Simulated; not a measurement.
## 2H-MoS2 bilayer, 2H (AA'): dipole of the cell against applied field, fitted and tested on a withheld row

System: 2H-MoS2 bilayer, 2H (AA'), 4 S and 2 Mo in the cell. Cell as run: a = 3.152, b = 3.152, c = 27.195 Å, angles 90.0, 90.0, 120.0°, 6 atoms. From the study “2H-MoS2 bilayer (2H stacking) in a perpendicular field”.

Method: plane-wave DFT, PBE-D3(BJ), built-in PAW; response to a field along the normal, atoms held. Semilocal functionals give gaps that are too small, and excitons are not included. The field series itself is without spin-orbit coupling.

The table, with one value held back:

```tsv
applied field (V/Å)	dipole of the cell (e·Å)
-0.25	-0.1226
-0.03	-0.0147
0	0.0000
0.03	0.0147
0.15	?
0.25	0.1227
```

**Question.** What dipole of the cell should the row at applied field = 0.15 V/Å hold? Fit a suitable law to the other rows.

**Law.** In a weak field the induced dipole is proportional to the field, so the points should lie on a straight line whose intercept is the permanent dipole. In symbols, p = c0 + c1 F, with dipole of the cell in e·Å.

**Fit.** Least squares on 5 rows: the means are 0 for F and 2.0000e-5 for the value; the sums about the means are Sxx = 0.1268 and Sxy = 0.062207. So c1 = Sxy/Sxx = 0.490591 and c0 = 2.0000e-5 − c1 × 0 = 2.0000e-5.

```tsv
applied field (V/Å)	computed	fit	computed − fit
-0.25	-0.1226	-0.12263	0.00003
-0.03	-0.0147	-0.01470	0.00000
0	0.0000	0.00002	-0.00002
0.03	0.0147	0.01474	-0.00004
0.25	0.1227	0.12267	0.00003
```

The slope, 0.491 e Å²/V, is the response of the cell; times 14.40 eV Å it is a polarisability volume α of 7.06 Å³. Over the cell's area of 8.603 Å², 4πα/A = 10.3 Å, which in a slab model is d (1 − 1/ε).

**Prediction.** At applied field = 0.15 V/Å the law predicts 0.07361 e·Å. The computed value is 0.0736 e·Å, within one unit of its last digit of the prediction. The row lies between fitted rows, so this is an interpolation. The miss is of the size of the rounding of the printed values.

Measured cost of this study's runs, whether or not they are used above (PBE-D3(BJ), MoS2, 6 atoms, k-mesh 18×18×1, cutoff 420 eV), all on 4 threads of Arm Neoverse V2, shared host:

| run | runs | wall time |
| --- | --- | --- |
| SCF, bands and DOS | 2 | 21 to 23 s each |
| SCF and bands | 4 | 14 to 15 s each |

[Logs are printed without paths, hosts, clocks, repeated set-up lines and the standing remarks that a program may print on its own settings, such as how far it seeks lower states.]

[Hosts, paths, dates, database ids (printed as entryN), source tags and the programs' standing remarks are cut or masked in the printed files.]

[Maps of the electrostatic potential energy from the program leave out the sawtooth potential of an applied field or a dipole correction, so their vacuum need not be flat; planar profiles and work functions include it.]
